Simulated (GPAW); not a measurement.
# Work function of SbI3 monolayer at several levels, part 2 of 2

Aim: the work function of both faces of SbI3 monolayer, and its spread over functionals and bases. Where a layer proves gapped, the work function hangs on where the smearing puts the Fermi level, and the band edges take its place.

GPAW 26.7.0; GPAW, PAW setups; layer in a repeated cell with vacuum, relaxation of atoms and in-plane cell (the session's first sound run).

So far, upper work function (eV): step 3 (plane waves, PBE) 5.09; step 4 (GPAW, PAW setups) 5.42; step 5 (RPBE) 4.96; step 6 (LDA) 5.39.

## Step 7: OptPBE vdW: xc = "optPBE-vdW"

The same geometry under optPBE-vdW, to see how far the functional moves the levels against the vacuum (the van der Waals functionals take revPBE setups).

run.py reads:

```python
import json
import numpy as np
from ase import Atoms
from gpaw import GPAW, PW

slab = Atoms(
    ['I', 'I', 'I', 'Sb', 'Sb', 'I', 'I', 'I'],
    positions=[
        [4.95158, -0.00000, 8.00000],
        [-2.47579, 4.28820, 8.00000],
        [1.35459, 2.34622, 8.00000],
        [-0.00000, 4.42294, 9.79033],
        [3.83039, 2.21148, 9.79033],
        [2.70918, -0.00000, 11.58066],
        [-1.35459, 2.34622, 11.58066],
        [2.47579, 4.28820, 11.58066]],
    cell=[[7.66077, -0.0, 0.0], [-3.83038, 6.63442, 0.0], [0.0, 0.0, 19.5807]],
    pbc=[True, True, False])

slab.calc = GPAW(mode=PW(400), xc='optPBE-vdW', kpts={'size': (6, 6, 1), 'gamma': True},
                 occupations={'name': 'fermi-dirac', 'width': 0.05}, nbands='160%',
                 convergence={'density': 1e-05}, maxiter=200,
                 poissonsolver={'dipolelayer': 'xy'},
                 symmetry={'tolerance': 1e-3}, txt='slab.txt')
result = {}
energy = slab.get_potential_energy()
fermi = slab.calc.get_fermi_level()
v = slab.calc.get_electrostatic_potential().mean((0, 1)) - fermi
n = slab.calc.get_pseudo_density().mean((0, 1))
L = slab.cell[2, 2]
z = np.arange(len(v)) * L / len(v)
low, high = slab.positions[:, 2].min(), slab.positions[:, 2].max()
below, above = np.interp([low - 5.8, high + 5.8], z, v)
slopes = [np.interp(x, z, np.gradient(v, z)) for x in (low - 5.8, high + 5.8)]
eps = np.array([[slab.calc.get_eigenvalues(k, s) for k in range(len(slab.calc.get_ibz_k_points()))]
                for s in range(slab.calc.get_number_of_spins())]) - fermi
top, bottom = eps[eps < 0].max(), eps[eps > 0].min()
dipole = slab.get_dipole_moment()[2]
print(f'energy {energy:.4f} eV, Fermi level {fermi:.4f} eV, dipole {dipole:.5f} e A')
print(f'potential 5.8 A off the faces, from the Fermi level: lower {below:.4f} eV, upper {above:.4f} eV')
print(f'slope of the potential there: lower {slopes[0]:.5f}, upper {slopes[1]:.5f} eV/A')
print(f'nearest levels on the mesh: {top:.4f} and {bottom:.4f} eV')
print('magnetic moment', round(slab.get_magnetic_moment(), 3))
result.update(energy=energy, fermi=fermi, dipole=dipole, below=below, above=above, slopes=slopes, edges=[top, bottom],
              z=z.tolist(), v=v.tolist(), n=n.tolist(), positions=slab.positions.tolist(),
              forces=slab.get_forces(apply_constraint=False).tolist(), moments=slab.get_magnetic_moments().tolist())
json.dump(result, open('result.json', 'w'))
```

Started as:

```console
$ OMP_NUM_THREADS=1 OPENBLAS_NUM_THREADS=1 python run.py
```

Run time: 3.1 min. Hardware: 1 thread of Arm Neoverse V1, shared host; peak memory 1.1 GiB.

This step gave:

```
dipole along the normal                    : -8.91e-4 e·Å
levels nearest the Fermi level on the mesh : -1.178, 1.081 eV from the Fermi level
upper work function                        : 5.286 eV
lower work function                        : 5.281 eV
upper ionisation energy                    : 6.464 eV
```

Electrostatic potential energy of an electron (without an applied field's), less the Fermi level, planar mean against z:

```csv
z (Å),"electrostatic potential energy of an electron (without an applied field's), less the Fermi level, planar mean (eV)"
0.0,5.28
0.5,5.28
1.0,5.28
1.5,5.28
2.0,5.28
2.5,5.28
3.0,5.28
3.5,5.28
4.0,5.28
4.5,5.28
5.0,5.27
5.5,5.24
6.0,5.13
6.5,4.67
7.0,2.77
7.5,-3.92
8.0,-12.0
8.5,-4.96
9.0,-0.720
9.5,-4.42
10.0,-5.21
10.5,-0.873
11.0,-3.62
11.5,-11.8
12.0,-5.62
12.5,2.14
13.0,4.52
13.5,5.10
14.0,5.24
14.5,5.28
15.0,5.28
15.5,5.29
16.0,5.29
16.5,5.29
17.0,5.29
17.5,5.29
18.0,5.29
18.5,5.29
19.0,5.29
```

The highest filled level lies 1.18 eV under the Fermi level, so the ionisation energy from the upper face is 5.286 + 1.18 = 6.464 eV, against 6.268 eV in the base run.

## Step 8: Self-consistent run: xc = "revPBE"

The same geometry under revPBE, to see how far the functional moves the levels against the vacuum.

Changes to run.py since step 7:

```diff
@@ -19,3 +19,3 @@
 
-slab.calc = GPAW(mode=PW(400), xc='optPBE-vdW', kpts={'size': (6, 6, 1), 'gamma': True},
+slab.calc = GPAW(mode=PW(400), xc='revPBE', kpts={'size': (6, 6, 1), 'gamma': True},
                  occupations={'name': 'fermi-dirac', 'width': 0.05}, nbands='160%',
```

Elapsed: 2.8 min, on 1 thread; peak memory 0.51 GiB.

This step gave:

```yaml
dipole_along_the_normal: -8.92e-4 e·Å
levels_nearest_the_fermi_level_on_the_mesh: -1.180, 1.101 eV from the Fermi level
upper_work_function: 5.001 eV
lower_work_function: 4.996 eV
upper_ionisation_energy: 6.181 eV
```

The electrostatic potential energy of an electron (without an applied field's), less the Fermi level, planar mean by z:

```csv
z (Å),"electrostatic potential energy of an electron (without an applied field's), less the Fermi level, planar mean (eV)"
0.0,5.00
0.5,5.00
1.0,5.00
1.5,5.00
2.0,5.00
2.5,5.00
3.0,5.00
3.5,5.00
4.0,5.00
4.5,4.99
5.0,4.99
5.5,4.97
6.0,4.87
6.5,4.44
7.0,2.58
7.5,-4.08
8.0,-12.1
8.5,-5.08
9.0,-0.832
9.5,-4.54
10.0,-5.32
10.5,-0.985
11.0,-3.74
11.5,-11.9
12.0,-5.77
12.5,1.96
13.0,4.29
13.5,4.84
14.0,4.96
14.5,4.99
15.0,5.00
15.5,5.00
16.0,5.00
16.5,5.00
17.0,5.00
17.5,5.00
18.0,5.00
18.5,5.00
19.0,5.00
```

The highest filled level lies 1.18 eV under the Fermi level, so the ionisation energy from the upper face is 5.001 + 1.18 = 6.181 eV, against 6.268 eV in the base run.

## Step 9: Real-space grid: mode = "fd"

A real-space grid is a second complete basis, so it checks the plane-wave result.

Changes to run.py since step 8:

```diff
@@ -3,3 +3,3 @@
 from ase import Atoms
-from gpaw import GPAW, PW
+from gpaw import GPAW
 
@@ -19,3 +19,3 @@
 
-slab.calc = GPAW(mode=PW(400), xc='revPBE', kpts={'size': (6, 6, 1), 'gamma': True},
+slab.calc = GPAW(mode='fd', h=0.18, xc='PBE', kpts={'size': (6, 6, 1), 'gamma': True},
                  occupations={'name': 'fermi-dirac', 'width': 0.05}, nbands='160%',
```

Run time: 12 min. Hardware: 1 thread; peak memory 2 GiB.

This step gave:

- dipole along the normal: -0.001402 e·Å
- levels nearest the Fermi level on the mesh: -1.179, 1.063 eV from the Fermi level
- upper work function: 5.088 eV
- lower work function: 5.083 eV
- upper ionisation energy: 6.267 eV

Electrostatic potential energy of an electron (without an applied field's), less the Fermi level, planar mean against z:

| z (Å) | electrostatic potential energy of an electron (without an applied field's), less the Fermi level, planar mean (eV) |
| --- | --- |
| 0 | 5.09 |
| 1 | 5.08 |
| 2 | 5.08 |
| 3 | 5.08 |
| 4 | 5.08 |
| 5 | 5.08 |
| 6 | 4.96 |
| 7 | 2.66 |
| 8 | -12.1 |
| 9 | -0.738 |
| 10 | -5.21 |
| 11 | -3.67 |
| 12 | -5.70 |
| 13 | 4.37 |
| 14 | 5.05 |
| 15 | 5.09 |
| 16 | 5.09 |
| 17 | 5.09 |
| 18 | 5.09 |
| 19 | 5.09 |

The highest filled level lies 1.18 eV under the Fermi level, so the ionisation energy from the upper face is 5.088 + 1.18 = 6.267 eV, against 6.268 eV in the base run.

## Step 10: Atomic orbitals: mode = "lcao"

Atom-centred orbitals end a few angstrom from the surface, which tests how much the density's tail matters.

Changes to run.py since step 9:

```diff
@@ -19,4 +19,4 @@
 
-slab.calc = GPAW(mode='fd', h=0.18, xc='PBE', kpts={'size': (6, 6, 1), 'gamma': True},
-                 occupations={'name': 'fermi-dirac', 'width': 0.05}, nbands='160%',
+slab.calc = GPAW(mode='lcao', basis='dzp', h=0.18, xc='PBE', kpts={'size': (6, 6, 1), 'gamma': True},
+                 occupations={'name': 'fermi-dirac', 'width': 0.05}, nbands='120%',
                  convergence={'density': 1e-05}, maxiter=200,
```

The job ended after 29 s (1 thread; peak memory 0.58 GiB).

Numbers from this step:

| Item | Value |
| --- | --- |
| levels nearest the Fermi level on the mesh | -1.183, 1.072 eV from the Fermi level |
| upper work function | 4.823 eV |
| lower work function | 4.818 eV |
| upper ionisation energy | 6.006 eV |

The highest filled level lies 1.18 eV under the Fermi level, so the ionisation energy from the upper face is 4.823 + 1.18 = 6.006 eV, against 6.268 eV in the base run.

## Step 11: The ladder

Times are for 1 thread of Arm Neoverse V1, shared host. The series side by side:

```csv
no.,run,upper ionisation energy (eV),time,memory (GiB)
1,pw,6.268,2.9 min,0.51
2,vdW DF2,6.597,3.5 min,1.1
3,RPBE,6.184,2.9 min,0.51
4,LDA,6.515,2.7 min,0.5
5,optPBE vdW,6.464,3.1 min,1.1
6,revPBE,6.181,2.8 min,0.51
7,fd,6.267,12 min,2.0
8,lcao,6.006,29 s,0.58
```

## Step 12: Side by side

Results and costs are gathered.

This step: comparison of work functions, dipole and cost (GPAW 26.7.0).

Ladder, by row:

| step | code | work function, upper (eV) | work function, lower (eV) | dipole (e Å) | wall time (s) | peak memory (GiB) | threads |
| --- | --- | --- | --- | --- | --- | --- | --- |
| pw | GPAW | 5.094 | 5.089 | -8.92e-4 | 176.1 | 0.51 | 1 |
| vdW-DF2 | GPAW | 5.419 | 5.414 | -8.92e-4 | 209.1 | 1.11 | 1 |
| RPBE | GPAW | 4.962 | 4.957 | -8.92e-4 | 176.2 | 0.51 | 1 |
| LDA | GPAW | 5.386 | 5.381 | -8.92e-4 | 159.4 | 0.5 | 1 |
| optPBE-vdW | GPAW | 5.286 | 5.281 | -8.91e-4 | 184.1 | 1.11 | 1 |
| revPBE | GPAW | 5.001 | 4.996 | -8.92e-4 | 169.8 | 0.51 | 1 |
| fd | GPAW | 5.088 | 5.083 | -0.001402 | 747.1 | 1.97 | 1 |
| lcao | GPAW | 4.823 | 4.818 | -0.001402 | 28.88 | 0.58 | 1 |

## Step 13: Outcome

```
work function, upper and lower face (Fermi level placed in the gap by the smearing) : 5.094 and 5.089 eV
ionisation energy from the upper face (highest filled level on the mesh)            : 6.27 eV
electron affinity from the upper face (lowest empty Kohn-Sham level on the mesh)    : 4.03 eV
dipole along the normal                                                             : -8.9e-4 e Å, near the numerical noise
```

**Reading.** With plane waves and PBE the ionisation energy from the upper face is 6.27 eV and the Kohn-Sham electron affinity 4.03 eV. The levels nearest the Fermi level on the mesh lie 2.24 eV apart, so the slab is gapped there: the smearing puts the Fermi level inside the gap, and from either face the ionisation energy is the work function plus 1.2 eV. Both are Kohn-Sham levels on the mesh, and semilocal gaps are too small, so the affinity tends to come out too large and the ionisation energy too small. Work functions of a gapped slab move with the place of the Fermi level in the gap; over the runs without a planted fault the highest filled level on the mesh lies 6.01 (lcao) to 6.60 eV (vdW-DF2) under the upper vacuum level. The starting lattice was a guess from atomic radii; the relaxation moved it by 11 %. With elements this heavy, spin-orbit coupling can move band edges by tenths of an eV. The small printed dipole stands for a step of 3.2 meV from the lower to the upper face, and the probes find 5.2 meV; values this small are near the numerical noise of both. The layer's cell and atoms come from the relaxation; spin-orbit coupling and temperature are left out.

[Logs are printed without paths, hosts, clocks, repeated set-up lines and the standing remarks that a program may print on its own settings, such as how far it seeks lower states.]

[Hosts, paths, dates, database ids (printed as entryN), source tags and the programs' standing remarks are cut or masked in the printed files.]
